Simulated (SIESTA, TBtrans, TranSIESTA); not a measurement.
# Green-function transport: 11 atomic layers of InAs(001), As-terminated, between Mo(100) leads (relaxed at zero bias, lead layers held), part 2 of 4

Which level of theory is enough for the transmission of 11 atomic layers of InAs(001), As-terminated, between Mo(100) leads (relaxed at zero bias, lead layers held)? The current runs along the third cell vector; the first and last atoms are layers of the leads.

SIESTA 5.4.2, TranSIESTA 5.4.2 and TBtrans 5.4.2; PBE, numerical atomic orbitals (DZP), PseudoDojo norm-conserving files converted to PSML; other levels are named step by step (the session's first sound run).

So far. Step 2 (Relaxing the channel): The path lists 9 of the run's 10 geometries; the energy of the last one is missing from the table. From the first geometry to the last the energy changes by -0.892 eV. Step 3 (Bulk run of the lead): SIESTA lists orbital radii in bohr. The longest on the lead's atoms, 7.78 bohr, is 4.12 Å, so two such orbitals overlap up to 8.23 Å; the nearest atoms of layers two apart are 8.21 Å apart.

## 4. The junction at zero bias

This step: PBE, numerical atomic orbitals (DZP), PseudoDojo norm-conserving files converted to PSML; open system by non-equilibrium Green functions (TranSIESTA 5.4.2).

System of this step: 11 atomic layers of InAs(001), As-terminated, between Mo(100) leads as built, then relaxed. The cell holds 37 atoms: 26 Mo, 6 As and 5 In. Its edges and angles: a = 4.469 Å, b = 4.469 Å, c = 37.550 Å, α = 90.0°, β = 90.0°, γ = 90.0°. Regions: left electrode layer, 8 atoms (8 Mo); scattering region, 21 atoms (10 Mo, 6 As and 5 In); right electrode layer, 8 atoms (8 Mo). The structure's axis is c.

Now the junction itself. A periodic cycle gives a start, then the density is found from Green functions with open boundaries, summed on a complex contour that starts below the deepest valence shell.

Input file DEV.fdf:

```
SystemLabel DEV
NumberOfAtoms 37
NumberOfSpecies 3
%block ChemicalSpeciesLabel
  1 42 Mo
  2 33 As
  3 49 In
%endblock ChemicalSpeciesLabel
LatticeConstant 1.0 Ang
%block LatticeVectors
  4.468915 0.000000 0.000000
  0.000000 4.468915 0.000000
  0.000000 0.000000 37.550315
%endblock LatticeVectors
AtomicCoordinatesFormat Ang
%block AtomicCoordinatesAndAtomicSpecies
  0.000000 0.000000 0.790000 1
  2.234457 2.234457 0.790000 1
  2.234457 0.000000 2.370000 1
  0.000000 2.234457 2.370000 1
  0.000000 0.000000 3.950000 1
  2.234457 2.234457 3.950000 1
  2.234457 0.000000 5.530000 1
  0.000000 2.234457 5.530000 1
  -0.000001 -0.000000 7.080755 1
  2.234457 2.234457 7.145986 1
  2.234457 -0.000001 8.637155 1
  -0.000001 2.234457 8.597558 1
  -0.000000 -0.000001 10.015338 2
  2.234457 -0.000000 11.852487 3
  2.234457 2.234457 13.420650 2
  -0.000000 2.234457 14.966003 3
  -0.000000 -0.000000 16.478594 2
  2.234457 0.000000 17.985143 3
  2.234457 2.234458 19.491730 2
  -0.000000 2.234457 21.003476 3
  -0.000000 -0.000000 22.547415 2
  2.234457 -0.000000 24.112348 3
  2.234456 2.234457 25.946148 2
  2.234457 -0.000001 27.325353 1
  -0.000001 2.234457 27.365478 1
  -0.000001 -0.000001 28.818436 1
  2.234457 2.234457 28.880739 1
  2.234457 -0.000001 30.443827 1
  -0.000001 2.234457 30.437390 1
  0.000000 0.000000 32.020315 1
  2.234457 2.234457 32.020315 1
  2.234457 0.000000 33.600315 1
  0.000000 2.234457 33.600315 1
  0.000000 0.000000 35.180315 1
  2.234457 2.234457 35.180315 1
  2.234457 0.000000 36.760315 1
  0.000000 2.234457 36.760315 1
%endblock AtomicCoordinatesAndAtomicSpecies
XC.Functional GGA
XC.Authors PBE
PAO.BasisSize DZP
PAO.EnergyShift 0.01 Ry
PAO.SplitNorm 0.15
Mesh.Cutoff 300 Ry
ElectronicTemperature 300 K
Spin non-polarized
MaxSCFIterations 200
SCF.MustConverge true
SCF.DM.Tolerance 0.002
SCF.H.Tolerance 0.03 eV
TS.SCF.DM.Tolerance 0.0001
TS.SCF.H.Tolerance 2.205e-04 Ry
SCF.Mixer.Method Pulay
SCF.Mixer.Weight 0.05
SCF.Mixer.History 10
WriteMullikenPop 1
%block kgrid.MonkhorstPack
  6 0 0 0.0
  0 6 0 0.0
  0 0 2 0.0
%endblock kgrid.MonkhorstPack
%block TS.Elecs
  Left
  Right
%endblock TS.Elecs
%block TS.Elec.Left
  HS ELEC.TSHS
  DM-init bulk
  chemical-potential Left
  semi-inf-direction -A3
  electrode-position 1
  bulk true
  Eta 0.0001 eV
  Out-of-core true
  tbt.Out-of-core false
%endblock TS.Elec.Left
%block TS.Elec.Right
  HS ELEC.TSHS
  DM-init bulk
  chemical-potential Right
  semi-inf-direction +A3
  electrode-position end -1
  bulk true
  Eta 0.0001 eV
  Out-of-core true
  tbt.Out-of-core false
%endblock TS.Elec.Right
%block TS.ChemPots
  Left
  Right
%endblock TS.ChemPots
%block TS.ChemPot.Left
  mu V/2
  contour.eq
    begin
      C-Left
      T-Left
    end
%endblock TS.ChemPot.Left
%block TS.Contour.C-Left
  part circle
  from -80.0 eV + V/2 to -10 kT + V/2
  points 40
  method g-legendre
%endblock TS.Contour.C-Left
%block TS.Contour.T-Left
  part tail
  from prev to inf
  points 10
  method g-fermi
%endblock TS.Contour.T-Left
%block TS.ChemPot.Right
  mu -V/2
  contour.eq
    begin
      C-Right
      T-Right
    end
%endblock TS.ChemPot.Right
%block TS.Contour.C-Right
  part circle
  from -80.0 eV - V/2 to -10 kT - V/2
  points 40
  method g-legendre
%endblock TS.Contour.C-Right
%block TS.Contour.T-Right
  part tail
  from prev to inf
  points 10
  method g-fermi
%endblock TS.Contour.T-Right
TS.Elecs.Neglect.Principal true
TS.Contours.Eq.Pole 2.5 eV
%block TS.Contours.nEq
  neq
%endblock TS.Contours.nEq
%block TS.Contour.nEq.neq
  part line
  from -|V|/2 - 5 kT to |V|/2 + 5 kT
  delta 0.02 eV
  method mid-rule
%endblock TS.Contour.nEq.neq
Diag.ParallelOverK true
SaveElectrostaticPotential true
DM.UseSaveDM true
SolutionMethod transiesta
TS.Voltage 0 eV
TS.SCF.dQ.Converge false
TS.Contours.nEq.Eta 0.005 eV
```

The run is started by

```console
$ OMP_NUM_THREADS=1 mpirun -n 4 siesta DEV.fdf > dzp.scf0.out
```

Output:

```text
[set-up: chosen lines alone; mixer, timer, moment and ruler lines and repeats of a warning are left out throughout]
                           *  WELCOME TO SIESTA  *
reinit: Reading from file DEV.fdf
reinit: System Label: DEV
Semicore shell(s) with  8 electrons included in the valence for Mo
Semicore shell(s) with 10 electrons included in the valence for As
Semicore shell(s) with 10 electrons included in the valence for In
# WARNING: This information might be incomplete!
siesta: System type = bulk
initatomlists: Number of atoms, orbitals, and projectors:     37   692   666
redata: Spin configuration                          = none
redata: Mesh Cutoff                                 =   300.0000 Ry
redata: Max. number of SCF Iter                     =      200
Total number of electrons:   519.000000
siesta: k-grid: Number of k-points = 46
Electrode: Left has very few k-points in the semi-infinite direction, at least 20 is recommended.
ts: Voltage                                         =    0.0000 Volts
ts: Electronic temperature                          =  300.000000 K
ts: Solution method                                 =    BTD
ts:           >> Electrodes <<
ts: >> Left
ts:   Semi-infinite direction for electrode         = negative wrt. E3
ts:   Chemical shift                                =    0.000000 eV
ts:   Electronic temperature                        =  300.000000 K
ts:   Bulk H, S in electrode region                 =    T
ts: >> Right
ts:   Semi-infinite direction for electrode         = positive wrt. E3
ts:   Chemical shift                                =    0.000000 eV
ts:   Electronic temperature                        =  300.000000 K
ts:   Bulk H, S in electrode region                 =    T
ts:            >> Residual contour <<
ts:    Number of poles                              =   16
ts:          >> Equilibrium contour <<
 Left principal cell is extending out with 128 elements:
    Atom 7 connects with atom 1
    Orbital 122 connects with orbital 8
    Hamiltonian value: |H(122,7608)|@R=2 =  0.431E-06 eV
    Overlap          :  S(122,7608)|@R=2 = -0.528E-11
 Right principal cell is extending out with 128 elements:
    Atom 1 connects with atom 7
    Orbital 8 connects with orbital 122
    Hamiltonian value: |H(8,11522)|@R=-2 =  0.431E-06 eV
    Overlap          :  S(8,11522)|@R=-2 = -0.528E-11
Attempting to read DM, EDM from TSDE file... Failed...
Attempting to read DM from file... Failed...
transiesta: Initialization run using siesta
InitMesh: MESH = 48 x 48 x 400 = 921600
InitMesh: Mesh cutoff (required, used) =   300.000   313.614 Ry
[...]
iscf     Eharris(eV)        E_KS(eV)     FreeEng(eV)     dDmax    Ef(eV) dHmax(eV)
   scf:    1   -75496.535635   -75895.585474   -75895.629520  1.185354 -2.201010112.401142
   scf:    2   -63064.093178   -72086.062435   -72086.138497  0.730329 -0.473537723.506765
   scf:    3   -75932.344362   -76013.409229   -76013.455820  0.798257 -2.337062 12.967843
   scf:    4   -76020.873079   -76019.015970   -76019.061395  0.082513 -2.279833 11.472883
   scf:    5   -76021.233558   -76020.939522   -76020.983861  0.022245 -2.286802  6.413838
   scf:    6   -76024.489235   -76025.065330   -76025.094923  0.069181 -2.339749 22.460641
   scf:    7   -76048.114761   -76037.498557   -76037.523034  0.193091 -2.741951 20.452493
   scf:    8   -76051.187213   -76045.533505   -76045.574013  0.171138 -3.236672  7.941121
   scf:    9   -76047.065695   -76046.395778   -76046.438983  0.036333 -3.370770  6.103233
   scf:   10   -76047.085865   -76046.859824   -76046.903092  0.032254 -3.474425  4.781482
   scf:   11   -76046.376897   -76046.851664   -76046.895296  0.013855 -3.531066  3.815088
   scf:   12   -76047.022030   -76047.047545   -76047.091500  0.012564 -3.531298  0.784626
   scf:   13   -76046.972317   -76047.037117   -76047.082950  0.007251 -3.558890  1.789245
   scf:   14   -76047.075567   -76047.063796   -76047.109062  0.002040 -3.558431  0.905255
   scf:   15   -76047.071206   -76047.069228   -76047.113929  0.001283 -3.564485  0.267515
   scf:   16   -76047.069338   -76047.069432   -76047.114298  0.000893 -3.568372  0.365162
   scf:   17   -76047.073541   -76047.072211   -76047.116704  0.002890 -3.581482  0.103704
   scf:   18   -76047.073917   -76047.073265   -76047.117526  0.002067 -3.574993  0.088277
   scf:   19   -76047.073101   -76047.073198   -76047.117500  0.000500 -3.578351  0.071752
   scf:   20   -76047.073559   -76047.073391   -76047.117642  0.000483 -3.580171  0.040783
   scf:   21   -76047.073360   -76047.073382   -76047.117653  0.000436 -3.583224  0.025460
SCF Convergence by DM+H criterion
max |DM_out - DM_in|         :     0.0004358514
max |H_out - H_in|      (eV) :     0.0254602340
SCF cycle converged after 21 iterations
[...]
*  WELCOME TO TRANSIESTA  *
[...]
transiesta: Initializing bulk DM in electrodes.
[...]
transiesta: Charge distribution, target =    519.00000
Total charge                  [Q]  :    518.95825
Device                        [D]  :    291.77287
Left                          [E1] :   108.72120
Left                 / device [C1] :     3.16871
Right                         [E2] :   108.72120
Right                / device [C2] :     3.29547
Other                         [O]  :      3.27880
Excess charge                [dQ]  : -4.17450E-02
ts-q:         D        E1        C1        E2        C2         dQ
ts-q:  1876.184   108.721 -1377.824   108.721 -1782.598 -0.158E+04
[...]
iscf     Eharris(eV)        E_KS(eV)     FreeEng(eV)     dDmax    Ef(eV) dHmax(eV)
ts-scf:    1 18095771.525227  9798004.991192  9798004.991192********** -3.583224**********
[... further lines left out ...]
ts-q:     0.114   108.721    -0.258   108.721    -0.157 -0.299E+03
ts-scf:   18    13950.299904    13950.230073    13950.230073  0.003292 -3.583224 65.017284
ts-q:     0.118   108.721    -0.270   108.721    -0.155 -0.299E+03
ts-scf:   19    13943.675562    13941.940231    13941.940231  0.071825 -3.583224146.205681
ts-q:     0.115   108.721    -0.258   108.721    -0.158 -0.299E+03
ts-scf:   20    13947.212290    13950.405836    13950.405836  0.064324 -3.583224 88.404092
mix: Pulay -- inversion failed, > SVD [rank/size] 7 / 9
ts-q:     0.112   108.721    -0.240   108.721    -0.164 -0.299E+03
ts-scf:   21    13958.382332    13962.565105    13962.565105  0.105134 -3.583224 13.588020
ts-q:     0.112   108.721    -0.242   108.721    -0.163 -0.299E+03
ts-scf:   22    13961.587805    13961.345395    13961.345395  0.011789 -3.583224  1.138260
ts-q:     0.112   108.721    -0.242   108.721    -0.163 -0.299E+03
ts-scf:   23    13961.326634    13961.436075    13961.436075  0.000789 -3.583224  1.842292
ts-q:     0.112   108.721    -0.242   108.721    -0.163 -0.299E+03
ts-scf:   24    13961.446758    13961.408899    13961.408899  0.001899 -3.583224  0.235343
ts-q:     0.112   108.721    -0.242   108.721    -0.163 -0.299E+03
ts-scf:   25    13961.406405    13961.406229    13961.406229  0.000028 -3.583224  0.214159
ts-q:     0.112   108.721    -0.242   108.721    -0.163 -0.299E+03
ts-scf:   26    13961.417494    13961.435826    13961.435826  0.000269 -3.583224  0.462623
ts-q:     0.112   108.721    -0.242   108.721    -0.163 -0.299E+03
ts-scf:   27    13961.423199    13961.411712    13961.411712  0.000332 -3.583224  0.009738
ts-q:     0.112   108.721    -0.242   108.721    -0.163 -0.299E+03
ts-scf:   28    13961.411732    13961.411793    13961.411793  0.000000 -3.583224  0.009162
ts-q:     0.112   108.721    -0.242   108.721    -0.163 -0.299E+03
ts-scf:   29    13961.411959    13961.412993    13961.412993  0.000009 -3.583224  0.000706
SCF Convergence by DM+H criterion
max |DM_out - DM_in|         :     0.0000087925
max |H_out - H_in|      (eV) :     0.0007058284
     Q(TS) - Q(dev)          :  -298.5711731887
SCF cycle converged after 29 iterations
[...]
siesta: E_KS(eV) =            27278.8034
[...]
Max 5240.521720    constrained
[...]
Max 5240.521720    constrained
[...]
transiesta: Charge distribution, target =    519.00000
Total charge                  [Q]  :    220.42883
Device                        [D]  :      0.11224
Left                          [E1] :   108.72120
Left                 / device [C1] :    -0.24174
Right                         [E2] :   108.72120
Right                / device [C2] :    -0.16289
Other                         [O]  :      3.27880
Excess charge                [dQ]  : -2.98571E+02
[...]
siesta: Final energy (eV):
siesta:  Band Struct. = -109607.994633
siesta:       Kinetic =    9605.295629
siesta:       Hartree = -634868.072628
siesta:         Edftu =       0.000000
siesta:       Eso     =       0.000000
siesta:    Ext. field =       0.000000
siesta:         Exch. =   -7398.417516
siesta:         Corr. =    -493.559690
siesta:     Bulk bias =       0.000000
siesta:   Exch.-corr. =   -7891.977206
siesta:  Ion-electron =  611531.680295
siesta:       Ion-ion =   48901.877310
siesta:       Ekinion =       0.000000
siesta: D3 dispersion =       0.000000
siesta:         Total =   27278.803400
ts:         E-dN  =       0.000000
ts:     Band Stru =     188.688868
ts:       Kinetic =       1.850907
ts:      Ion-elec =  607817.734610
ts:         Total =   13961.412993
siesta:         Fermi =      -3.583224
[...]
WARNING: BASIS_ENTHALPY and BASIS_HARRIS_ENTHALPY files are deprecated. They will be removed in future releases.
[...]
Job completed
Job completed
```

It took 16 min on 4 MPI ranks of Arm Neoverse V1, shared host; peak memory 1.8 GiB.

The run finished; it serves as a test, and its numbers are not taken as the result.

The cycle met its tolerances with 299 electrons missing, so this case is not a sound solution and its transmission is not used. The charge balance is the check that shows it.

## 5. Self-consistent junction, 0 V, case periodic cell

This step: PBE, numerical atomic orbitals (DZP), PseudoDojo norm-conserving files converted to PSML; periodic run of the junction (SIESTA 5.4.2).

Changed here: periodic cell. A periodic run needs no contour and no self-energies in its cycle; at zero bias it agrees with the open one where the leads screen well.

DEV.fdf: that of step 4 with these lines changed.

```diff
@@ -64,6 +64,4 @@
 SCF.MustConverge true
-SCF.DM.Tolerance 0.002
-SCF.H.Tolerance 0.03 eV
-TS.SCF.DM.Tolerance 0.0001
-TS.SCF.H.Tolerance 2.205e-04 Ry
+SCF.DM.Tolerance 0.0001
+SCF.H.Tolerance 0.001 eV
 SCF.Mixer.Method Pulay
@@ -161,5 +159,3 @@
 DM.UseSaveDM true
-SolutionMethod transiesta
-TS.Voltage 0 eV
-TS.SCF.dQ.Converge false
-TS.Contours.nEq.Eta 0.005 eV
+SolutionMethod diagon
+TS.HS.Save true
```

The run is started by

```console
$ OMP_NUM_THREADS=1 mpirun -n 4 siesta DEV.fdf > periodic.scf0.out
```

Output:

```text
[...]
initatomlists: Number of atoms, orbitals, and projectors:     37   692   666
siesta: k-grid: Number of k-points = 46
Attempting to read DM from file... Failed...
InitMesh: MESH = 48 x 48 x 400 = 921600
[...]
iscf     Eharris(eV)        E_KS(eV)     FreeEng(eV)     dDmax    Ef(eV) dHmax(eV)
[...]
scf:   27   -76047.073668   -76047.073668   -76047.117828  0.000064 -3.497806  0.002052
   scf:   28   -76047.073657   -76047.073662   -76047.117829  0.000072 -3.497881  0.001546
   scf:   29   -76047.073662   -76047.073662   -76047.117829  0.000005 -3.497887  0.001355
   scf:   30   -76047.073666   -76047.073664   -76047.117829  0.000027 -3.497910  0.000282
[...]
SCF Convergence by DM+H criterion
max |DM_out - DM_in|         :     0.0000268540
max |H_out - H_in|      (eV) :     0.0002816776
SCF cycle converged after 30 iterations
siesta:         Total =  -76047.073664
siesta:         Fermi =      -3.497910
Job completed
```

Elapsed: 8.5 min, on 4 MPI ranks; peak memory 1.8 GiB.

Counted from each run's Fermi level, the end layer's on-site energies lie 0.0065 eV from those of the bulk electrode, a small step on average.

(Part 2 of 4 ends here.)

[Logs are printed without paths, hosts, clocks, repeated set-up lines and the standing remarks that a program may print on its own settings, such as how far it seeks lower states.]

[Hosts, paths, dates, database ids (printed as entryN), source tags and the programs' standing remarks are cut or masked in the printed files.]

[The hand estimate by Mott's formula is printed only where it lies within 25 % of the full integral.]
